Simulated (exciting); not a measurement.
# Ti K-edge absorption of K2TiF6, all-electron BSE, part 2 of 3

Wanted: the near-edge spectrum and the bound core excitons at the Ti K edge of K2TiF6.

exciting sodium; X-ray absorption, core-level Bethe-Salpeter equation, exchange and statically screened direct term, Tamm-Dancoff, all-electron LAPW+lo LDA.

So far. Step 3 (A richer basis for the empty states): Against the first ground state the total energy moves by -19 meV an atom and the gap by 0.01 eV.

## (4) Screening, kernels and BSE for Ti atom 1

The absorber has 6 F at 1.92 Å (octahedral, site symmetry -3m).

Contents of input.xml:

```
<input>
  <title>K2TiF6</title>
  <structure speciespath="." autormt="false" epslat="1.0e-5">
    <crystal>
      <basevect>10.7997848003 0.0000000000 0.0000000000</basevect>
      <basevect>-5.3998924001 9.3528879924 0.0000000000</basevect>
      <basevect>0.0000000000 0.0000000000 8.7985648346</basevect>
    </crystal>
    <species speciesfile="Ti.xml" rmt="2.037">
      <atom coord="0.0000000000 0.0000000000 0.0000000000"/>
    </species>
    <species speciesfile="K.xml" rmt="2.241">
      <atom coord="0.6666666667 0.3333333333 0.3000000000"/>
      <atom coord="0.3333333333 0.6666666667 0.7000000000"/>
    </species>
    <species speciesfile="F.xml" rmt="1.477">
      <atom coord="0.8440000000 0.6880000000 0.7560000000"/>
      <atom coord="0.3120000000 0.1560000000 0.7560000000"/>
      <atom coord="0.8440000000 0.1560000000 0.7560000000"/>
      <atom coord="0.6880000000 0.8440000000 0.2440000000"/>
      <atom coord="0.1560000000 0.3120000000 0.2440000000"/>
      <atom coord="0.1560000000 0.8440000000 0.2440000000"/>
    </species>
  </structure>
  <groundstate do="skip" xctype="LDA_PW" ngridk="3 3 4" rgkmax="6.5" gmaxvr="14" nempty="8" swidth="0.001" maxscl="100" epsengy="1e-5"/>
  <xs xstype="BSE" ngridk="2 2 3" ngridq="2 2 3" vkloff="0.097 0.273 0.493" rgkmax="6.5" nempty="63" gqmax="3" lmaxapwwf="5" lmaxemat="2" broad="0.01727" tevout="true">
    <energywindow intv="177.886 179.503" points="439"/>
    <screening screentype="full" nempty="94"/>
    <BSE xas="true" xasspecies="1" xasatom="1" xasedge="K" bsetype="singlet" nstlxas="1 59"/>
    <qpointset>
      <qpoint>0 0 0</qpoint>
    </qpointset>
    <plan>
      <doonly task="xsgeneigvec"/>
      <doonly task="writepmatxs"/>
      <doonly task="scrgeneigvec"/>
      <doonly task="scrwritepmat"/>
      <doonly task="screen"/>
      <doonly task="scrcoulint"/>
      <doonly task="exccoulint"/>
    </plan>
  </xs>
</input>
```

Contents of input.xml for the last start (plan only):

```
  <plan>
    <doonly task="bse"/>
  </plan>
```

Launch:

```bash
> OMP_NUM_THREADS=1 mpirun -n 4 exciting
> OMP_NUM_THREADS=4 exciting
```

Numbers of over 12 decimals in the logs are rounded to 6 here.

Log:

```text
| EXCITING SODIUM started for task xsgeneigvec ( 301)                          =
One-shot GS runs for BSE calculations
One-shot GS runs for k+qmt/2 grids
Info(xsgeneigvec): Generating eigenvectors for Q-point      1
Info(xsgeneigvec): Generation of eigenvectors finished
| EXCITING SODIUM started for task writepmatxs ( 320)                          =
Info(writepmatxs): Momentum matrix elements finished
| EXCITING SODIUM started for task scrgeneigvec ( 401)                         =
One-shot GS runs for BSE calculations
One-shot GS runs for k+qmt/2 grids
Info(xsgeneigvec): Generating eigenvectors for Q-point      1
Using screening GS parameters.
Info(xsgeneigvec): Generation of eigenvectors finished
| EXCITING SODIUM started for task scrwritepmat ( 420)                         =
Info(writepmatxs): Momentum matrix elements finished
Info(scrwritepmat): Momentum matrix elements for screening finished
| EXCITING SODIUM started for task screen ( 430)                               =
Info(screenlauncher): Calculating screening for unshifted q-grid.
Info(screenlauncher): Number of q points:       4
Info(screenlauncher): lowest (partially)  unoccupied state:     37
Info(screenlauncher): highest (partially) occupied state  :     36
Info(screenlauncher): number of occupied states considered:   36
Info(screenlauncher): number of unoccupied states considered:   95
Info(screenlauncher): Starting loop over q-points
Info(screenlauncher): Screening for unshifted q-grid finished
Info(screenlauncher): Screening finished
| EXCITING SODIUM started for task scrcoulint ( 440)                           =
Info(scrcoulintlauncher): Setting up screened Coulomb interaction matrix W.
Info(scrcoulintlauncher): Using momentum transfer vectors from list :   1 to  1
Info(scrcoulintlauncher): Calculating screened Coulomb interaction matrix W
Info(scrcoulintlauncher): Momentum transfer list index: iqmt=  1
Info(scrcoulintlauncher): Momentum transfer: vqmtl=   0.000   0.000   0.000
Info(scrcoulintlauncher): Calculating RR block of W
Info(scrcoulint): Inspecting occupations...
Info(setranges_modxs): Number of non-reduced k-points:       12
Info(setranges_modxs): Number of states considered:      100
Info(setranges_modxs): Number of (partially) occupied states:       10
Info(setranges_modxs): Highest (partially) occupied states:       36
Info(setranges_modxs): Number of (partially) unoccupied states:       64
Info(setranges_modxs): Lowest (partially) unoccupied states:       37
Info(scrcoulint): Selecting transitions...
Info(select_transitions): Inspecting transitions in the  band interval:
  lowest occupied state:   1
  highest occupied state:   2
  lowest unoccupied state:  37
  highest unoccupied state:  95
  Opening gap with a scissor of:      0.000/H      0.000/eV
Info(select_transitions): Number of participating transitions:    1416
Info(scrcoulint): Size of file SCCLI will be about     0.016184 GB
Info(scrcoulint): Using q-grid
Info(scrcoulint): Number of reduced q-points:      4
Info(scrcoulint): Number of non-reduced q-points:     12
Info(scrcoulint): Calculating W(G1,G2,qr) fourier coefficients
Info(scrcoulint): Calculating W matrix elements
Info(scrcoulintlauncher): Screened coulomb interaction finished for iqmt=   1
| EXCITING SODIUM started for task exccoulint ( 441)                           =
Info(exccoulintlauncher): Setting up exchange interaction matrix V.
Info(exccoulintlauncher): Using momentum transfer vectors from list :   1 to  1
Info(exccoulintlauncher):Calculating exchange interaction matrix V
Info(exccoulintlauncher): Momentum transfer list index: iqmt=  1
Info(exccoulintlauncher): Momentum transfer: vqmtl=   0.000   0.000   0.000
Info(exccoulintlauncher): Calculating RR block of V
Info(exccoulint): Inspecting occupations...
Info(setranges_modxs): Number of non-reduced k-points:       12
Info(setranges_modxs): Number of states considered:      100
Info(setranges_modxs): Number of (partially) occupied states:       10
Info(setranges_modxs): Highest (partially) occupied states:       36
Info(setranges_modxs): Number of (partially) unoccupied states:       64
Info(setranges_modxs): Lowest (partially) unoccupied states:       37
Info(exccoulint): Selecting transitions...
Info(select_transitions): Inspecting transitions in the  band interval:
  lowest occupied state:   1
  highest occupied state:   2
  lowest unoccupied state:  37
  highest unoccupied state:  95
  Opening gap with a scissor of:      0.000/H      0.000/eV
Info(select_transitions): Number of participating transitions:    1416
Info(exccoulint): Size of file EXCLI will be about     0.016184 GB
Info(exccoulint): Generating plane wave matrix elements for momentum transfer iqmt=   1
  Timing (in seconds)	   :     609.106
Info(exccoulint): Generating V matrix elements
Info(exccoulint): Zeroing Coulomb potential at G+qmt index:  1
Info(exccoulintlauncher): Exchange interaction finished for iqmt=   1
| EXCITING SODIUM started for task bse ( 445)                                  =
Info(bselauncher): Init time:    0.982432
Info(bselauncher): Setting up and diagonalizing BSE Hamiltonian.
Info(bselauncher): Using momentum transfer vectors from list :   1 to  1
Info(bselauncher): Distributing qmt-points over   1 processes.
Info(bselauncher): BSE type: singlet
Info(bselauncher): Momentum transfer list index: iqmt=  1
Info(bselauncher): Momentum transfer: vqmtl=   0.000   0.000   0.000
Info(bse): Inspecting occupations...
Info(setranges_modxs): Number of non-reduced k-points:       12
Info(setranges_modxs): Number of states considered:      100
Info(setranges_modxs): Number of (partially) occupied states:       10
Info(setranges_modxs): Highest (partially) occupied states:       36
Info(setranges_modxs): Number of (partially) unoccupied states:       64
Info(setranges_modxs): Lowest (partially) unoccupied states:       37
Info(select_transitions): Inspecting transitions in the  band interval:
  lowest occupied state:   1
  highest occupied state:   2
  lowest unoccupied state:  37
  highest unoccupied state:  95
  Opening gap with a scissor of:      0.000/H      0.000/eV
Info(select_transitions): Number of participating transitions:    1416
Info(bse): Selecting transitions...
Info(bse):bsegap (eV):  4852.526462
Info(bse): Assembling BSE matrix
  RR/RA blocks of global BSE-Hamiltonian:
  Size of the Hamiltonian:    1416
  Number of k-points:      12
  Distributing matrix to   1 processes
  Local matrix shape   1416 x  1416
Info(bse): max local RAM needed for BSE matrices ~     0.029878 GB
Info(setup_bse_block): Setting up RR part of hamiltonian
Info(setup_bse_block): Singlet spin state
Info(bse): Diagonalizing RR Hamiltonian (TDA)
Info(bse): Invoking Lapack routine ZHEEVR
      1416 eigen solutions found in the interval:
         i1=       1 i2=    1416
Info(bse): Writing excition energies and oscillator strengths to text file.
Info(makespectrum_dist): Making spectrum using formula for coupling with time reversed AR basis.
Info(makespectrum_dist): Using formalism for vanishing momentum transfer.
Info(writederived): Writing quantities derived from the macroscopic dielectric function.
Info(bselauncher): Spectrum finished for iqmt=  1
Info(bselauncher): All done for BSE type singlet
```

Wall time 20 min (4 MPI ranks of Intel Xeon at 2.70GHz, shared host).

Wall time by task: xsgeneigvec 17 s, writepmatxs 11 s, scrgeneigvec 17 s, scrwritepmat 11 s, screen 2.9 min, scrcoulint 5.5 min, exccoulint 10 min, bse 3.5 s.

The Ti K spectrum of Ti atom 1 (energy from the Kohn–Sham onset, core level to the lowest empty state found on the meshes used, 4852.53 eV; the shifted mesh sets it, since it comes nearer the band minimum than the ground-state mesh; Im ε scaled to the maximum of the singlet run; cut below the end of the band set):

| E (eV) | isotropic | ε ⊥ c | ε ∥ c |
| --- | --- | --- | --- |
| 1.0 | 0.02 | 0.02 | 0.02 |
| 1.5 | 0.03 | 0.03 | 0.02 |
| 2.0 | 0.04 | 0.04 | 0.02 |
| 2.5 | 0.06 | 0.08 | 0.04 |
| 3.0 | 0.10 | 0.13 | 0.05 |
| 3.5 | 0.13 | 0.16 | 0.07 |
| 4.0 | 0.18 | 0.21 | 0.12 |
| 4.5 | 0.22 | 0.24 | 0.19 |
| 5.0 | 0.17 | 0.17 | 0.18 |
| 5.5 | 0.16 | 0.14 | 0.18 |
| 6.0 | 0.17 | 0.17 | 0.16 |
| 6.5 | 0.18 | 0.19 | 0.15 |
| 7.0 | 0.18 | 0.19 | 0.15 |
| 7.5 | 0.18 | 0.18 | 0.20 |
| 8.0 | 0.21 | 0.16 | 0.31 |
| 8.5 | 0.24 | 0.20 | 0.34 |
| 9.0 | 0.28 | 0.25 | 0.33 |
| 9.5 | 0.30 | 0.31 | 0.29 |
| 10.0 | 0.39 | 0.46 | 0.25 |
| 10.5 | 0.54 | 0.67 | 0.29 |
| 11.0 | 0.84 | 1.07 | 0.38 |
| 11.5 | 0.93 | 1.14 | 0.50 |
| 12.0 | 0.99 | 1.22 | 0.52 |
| 12.5 | 0.77 | 0.81 | 0.69 |
| 13.0 | 0.63 | 0.53 | 0.83 |
| 13.5 | 0.49 | 0.34 | 0.78 |
| 14.0 | 0.43 | 0.25 | 0.81 |
| 14.5 | 0.52 | 0.23 | 1.12 |
| 15.0 | 0.54 | 0.25 | 1.11 |
| 15.5 | 0.44 | 0.28 | 0.78 |
| 16.0 | 0.38 | 0.30 | 0.55 |
| 16.5 | 0.35 | 0.32 | 0.40 |
| 17.0 | 0.37 | 0.38 | 0.34 |
| 17.5 | 0.35 | 0.39 | 0.28 |
| 18.0 | 0.37 | 0.46 | 0.19 |
| 18.5 | 0.52 | 0.69 | 0.17 |
| 19.0 | 0.55 | 0.70 | 0.23 |
| 19.5 | 0.47 | 0.54 | 0.33 |
| 20.0 | 0.44 | 0.48 | 0.37 |
| 20.5 | 0.46 | 0.48 | 0.43 |
| 21.0 | 0.49 | 0.47 | 0.54 |
| 21.5 | 0.46 | 0.48 | 0.41 |
| 22.0 | 0.50 | 0.51 | 0.47 |
| 22.5 | 0.49 | 0.43 | 0.62 |
| 23.0 | 0.37 | 0.35 | 0.40 |
| 23.5 | 0.29 | 0.32 | 0.22 |
| 24.0 | 0.28 | 0.35 | 0.16 |

Maxima (height): 4.4 eV (0.23), 11.9 eV (1.00), 14.8 eV (0.56), 17.2 eV (0.37), 18.8 eV (0.57), 20.9 eV (0.50) and 22.3 eV (0.52).

The Hamiltonian has 1416 rows. The lowest groups of eigenvalues and the brightest ones, on the scale above. Core spinors bring spin-forbidden partners, so dark means forbidden by spin or by symmetry, and the shifted mesh splits states that symmetry would keep together:

| energy (eV) | states within 10 meV | relative strength |
| --- | --- | --- |
| -7.496 | 4 | dark |
| -7.408 | 2 | dark |
| -5.256 | 4 | dark |
| -1.310 | 4 | 3.2e-4 |
| -1.290 | 4 | 1.7e-4 |
| -1.275 | 2 | dark |
| 2.804 | 2 | 0.12 |
| 10.971 | 2 | 0.94 |
| 10.987 | 2 | 1.00 |
| 11.747 | 2 | 0.60 |
| 12.025 | 2 | 0.98 |
| 14.683 | 2 | 0.53 |
| 15.029 | 2 | 0.51 |
| 18.725 | 2 | 0.46 |

## (5) Independent particles

input.xml: that of step 4 with these lines changed.

```diff
@@ -28,3 +28,3 @@
     <screening screentype="full" nempty="94"/>
-    <BSE xas="true" xasspecies="1" xasatom="1" xasedge="K" bsetype="singlet" nstlxas="1 59"/>
+    <BSE xas="true" xasspecies="1" xasatom="1" xasedge="K" bsetype="IP" nstlxas="1 59"/>
     <qpointset>
@@ -33,9 +33,3 @@
     <plan>
-      <doonly task="xsgeneigvec"/>
-      <doonly task="writepmatxs"/>
-      <doonly task="scrgeneigvec"/>
-      <doonly task="scrwritepmat"/>
-      <doonly task="screen"/>
-      <doonly task="scrcoulint"/>
-      <doonly task="exccoulint"/>
+      <doonly task="bse"/>
     </plan>
```

Launch:

```bash
> OMP_NUM_THREADS=4 exciting
```

Log:

```text
| EXCITING SODIUM started for task bse ( 445)                                  =
Info(bselauncher): Init time:    1.100652
Info(bselauncher): Setting up and diagonalizing BSE Hamiltonian.
Info(bselauncher): Using momentum transfer vectors from list :   1 to  1
Info(bselauncher): Distributing qmt-points over   1 processes.
Info(bselauncher): BSE type: IP
Info(bselauncher): Momentum transfer list index: iqmt=  1
Info(bselauncher): Momentum transfer: vqmtl=   0.000   0.000   0.000
Info(bse): Inspecting occupations...
Info(setranges_modxs): Number of non-reduced k-points:       12
[...]
highest unoccupied state:  95
  Opening gap with a scissor of:      0.000/H      0.000/eV
Info(select_transitions): Number of participating transitions:    1416
Info(bse): Selecting transitions...
Info(bse):bsegap (eV):  4852.526462
Info(bse): IP requested, nothing much to do
Info(bse): Writing excition energies and oscillator strengths to text file.
Info(makespectrum_dist): Making spectrum using formula for coupling with time reversed AR basis.
Info(makespectrum_dist): Using formalism for vanishing momentum transfer.
Info(writederived): Writing quantities derived from the macroscopic dielectric function.
Info(bselauncher): Spectrum finished for iqmt=  1
Info(bselauncher): All done for BSE type IP
```

It took 3 s on 4 threads.

Maxima (height): 14.5 eV (0.96), 17.4 eV (0.60), 21.0 eV (0.67), 22.3 eV (0.54) and 24.0 eV (0.74). Against the singlet run the r.m.s. difference is 62 %. Moving the earlier curve by +2.6 eV leaves 23 %. The highest maximum lies at 14.5 eV (0.96), against 11.9 eV (1.00).

## (6) Exchange alone

input.xml: that of step 5 with these lines changed.

```diff
@@ -28,3 +28,3 @@
     <screening screentype="full" nempty="94"/>
-    <BSE xas="true" xasspecies="1" xasatom="1" xasedge="K" bsetype="IP" nstlxas="1 59"/>
+    <BSE xas="true" xasspecies="1" xasatom="1" xasedge="K" bsetype="RPA" nstlxas="1 59"/>
     <qpointset>
```

Launch:

```bash
> OMP_NUM_THREADS=4 exciting
```

Log:

```text
| EXCITING SODIUM started for task bse ( 445)                                  =
Info(bselauncher): Init time:    1.158249
Info(bselauncher): Setting up and diagonalizing BSE Hamiltonian.
Info(bselauncher): Using momentum transfer vectors from list :   1 to  1
Info(bselauncher): Distributing qmt-points over   1 processes.
Info(bselauncher): BSE type: RPA
Info(bselauncher): Momentum transfer list index: iqmt=  1
Info(bselauncher): Momentum transfer: vqmtl=   0.000   0.000   0.000
Info(bse): Inspecting occupations...
Info(setranges_modxs): Number of non-reduced k-points:       12
[...]
Info(setup_bse_block): Setting up RR part of hamiltonian
Info(setup_bse_block): Using RPA approximation
Info(bse): Diagonalizing RR Hamiltonian (TDA)
Info(bse): Invoking Lapack routine ZHEEVR
      1416 eigen solutions found in the interval:
         i1=       1 i2=    1416
Info(bse): Writing excition energies and oscillator strengths to text file.
Info(makespectrum_dist): Making spectrum using formula for coupling with time reversed AR basis.
Info(makespectrum_dist): Using formalism for vanishing momentum transfer.
Info(writederived): Writing quantities derived from the macroscopic dielectric function.
Info(bselauncher): Spectrum finished for iqmt=  1
Info(bselauncher): All done for BSE type RPA
```

The job ended after 6 s (4 threads).

Maxima (height): 14.5 eV (0.96), 17.4 eV (0.60), 21.0 eV (0.67), 22.3 eV (0.54) and 24.0 eV (0.74). The spectrum is that of the independent-particle run within 1 %.

## (7) Direct term alone

input.xml: that of step 6 with these lines changed.

```diff
@@ -28,3 +28,3 @@
     <screening screentype="full" nempty="94"/>
-    <BSE xas="true" xasspecies="1" xasatom="1" xasedge="K" bsetype="RPA" nstlxas="1 59"/>
+    <BSE xas="true" xasspecies="1" xasatom="1" xasedge="K" bsetype="triplet" nstlxas="1 59"/>
     <qpointset>
```

Launch:

```bash
> OMP_NUM_THREADS=4 exciting
```

Log:

```text
| EXCITING SODIUM started for task bse ( 445)                                  =
Info(bselauncher): Init time:    1.032685
Info(bselauncher): Setting up and diagonalizing BSE Hamiltonian.
Info(bselauncher): Using momentum transfer vectors from list :   1 to  1
Info(bselauncher): Distributing qmt-points over   1 processes.
Info(bselauncher): BSE type: triplet
Info(bselauncher): Momentum transfer list index: iqmt=  1
Info(bselauncher): Momentum transfer: vqmtl=   0.000   0.000   0.000
Info(bse): Inspecting occupations...
[...]
Info(setup_bse_block): Setting up RR part of hamiltonian
Info(setup_bse_block): Triplet spin state
Info(bse): Diagonalizing RR Hamiltonian (TDA)
Info(bse): Invoking Lapack routine ZHEEVR
      1416 eigen solutions found in the interval:
         i1=       1 i2=    1416
Info(bse): Writing excition energies and oscillator strengths to text file.
Info(makespectrum_dist): Making spectrum using formula for coupling with time reversed AR basis.
Info(makespectrum_dist): Using formalism for vanishing momentum transfer.
Info(writederived): Writing quantities derived from the macroscopic dielectric function.
Info(bselauncher): Spectrum finished for iqmt=  1
Info(bselauncher): All done for BSE type triplet
```

Wall time 4.5 s (4 threads).

Maxima (height): 11.9 eV (1.00), 14.8 eV (0.56), 18.8 eV (0.57), 20.9 eV (0.50) and 22.3 eV (0.52); 2 lower ones aren't listed. The spectrum is that of the singlet run within 1 %.

## (8) Broadening

Changed against the first singlet run: half width (eV) from 0.47 to 1.41.

input.xml: that of step 7 with these lines changed.

```diff
@@ -25,6 +25,6 @@
   <groundstate do="skip" xctype="LDA_PW" ngridk="3 3 4" rgkmax="6.5" gmaxvr="14" nempty="8" swidth="0.001" maxscl="100" epsengy="1e-5"/>
-  <xs xstype="BSE" ngridk="2 2 3" ngridq="2 2 3" vkloff="0.097 0.273 0.493" rgkmax="6.5" nempty="63" gqmax="3" lmaxapwwf="5" lmaxemat="2" broad="0.01727" tevout="true">
+  <xs xstype="BSE" ngridk="2 2 3" ngridq="2 2 3" vkloff="0.097 0.273 0.493" rgkmax="6.5" nempty="63" gqmax="3" lmaxapwwf="5" lmaxemat="2" broad="0.05182" tevout="true">
     <energywindow intv="177.886 179.503" points="439"/>
     <screening screentype="full" nempty="94"/>
-    <BSE xas="true" xasspecies="1" xasatom="1" xasedge="K" bsetype="triplet" nstlxas="1 59"/>
+    <BSE xas="true" xasspecies="1" xasatom="1" xasedge="K" bsetype="singlet" nstlxas="1 59"/>
     <qpointset>
```

Launch:

```bash
> OMP_NUM_THREADS=4 exciting
```

Log:

```text
| EXCITING SODIUM started for task bse ( 445)                                  =
Info(bselauncher): Init time:    1.010385
Info(bselauncher): Setting up and diagonalizing BSE Hamiltonian.
Info(bselauncher): Using momentum transfer vectors from list :   1 to  1
Info(bselauncher): Distributing qmt-points over   1 processes.
Info(bselauncher): BSE type: singlet
Info(bselauncher): Momentum transfer list index: iqmt=  1
Info(bselauncher): Momentum transfer: vqmtl=   0.000   0.000   0.000
Info(bse): Inspecting occupations...
[...]
Info(setup_bse_block): Setting up RR part of hamiltonian
Info(setup_bse_block): Singlet spin state
Info(bse): Diagonalizing RR Hamiltonian (TDA)
Info(bse): Invoking Lapack routine ZHEEVR
      1416 eigen solutions found in the interval:
         i1=       1 i2=    1416
Info(bse): Writing excition energies and oscillator strengths to text file.
Info(makespectrum_dist): Making spectrum using formula for coupling with time reversed AR basis.
Info(makespectrum_dist): Using formalism for vanishing momentum transfer.
Info(writederived): Writing quantities derived from the macroscopic dielectric function.
Info(bselauncher): Spectrum finished for iqmt=  1
Info(bselauncher): All done for BSE type singlet
```

It took 4.5 s on 4 threads.

Against the singlet run the r.m.s. difference is 21 %. The highest maximum lies at 11.9 eV (0.65), against 11.9 eV (1.00). Only the width of each line changes; the area stays. A table step wider than the lines misses their tops.

| E (eV) | first run | this run |
| --- | --- | --- |
| -3.0 | 0.01 | 0.02 |
| -2.0 | 0.01 | 0.02 |
| -1.0 | 0.01 | 0.03 |
| 0.0 | 0.01 | 0.04 |
| 1.0 | 0.02 | 0.05 |
| 2.0 | 0.04 | 0.07 |
| 3.0 | 0.10 | 0.11 |
| 4.0 | 0.18 | 0.15 |
| 5.0 | 0.17 | 0.18 |
| 6.0 | 0.17 | 0.19 |
| 7.0 | 0.18 | 0.21 |
| 8.0 | 0.21 | 0.25 |
| 9.0 | 0.28 | 0.32 |
| 10.0 | 0.39 | 0.43 |
| 11.0 | 0.84 | 0.59 |
| 12.0 | 0.99 | 0.65 |
| 13.0 | 0.63 | 0.57 |
| 14.0 | 0.43 | 0.49 |
| 15.0 | 0.54 | 0.46 |
| 16.0 | 0.38 | 0.41 |
| 17.0 | 0.37 | 0.39 |
| 18.0 | 0.37 | 0.41 |
| 19.0 | 0.55 | 0.44 |
| 20.0 | 0.44 | 0.43 |
| 21.0 | 0.49 | 0.42 |
| 22.0 | 0.50 | 0.40 |
| 23.0 | 0.37 | 0.35 |
| 24.0 | 0.28 | 0.29 |

[end of part 2 of 3]

[Banner, clock and machine lines of the logs are left out without a mark of their own.]

[Logs are printed without paths, hosts, clocks, repeated set-up lines and the standing remarks that a program may print on its own settings, such as how far it seeks lower states.]

[Hosts, paths, dates, database ids (printed as entryN), source tags and the programs' standing remarks are cut or masked in the printed files.]
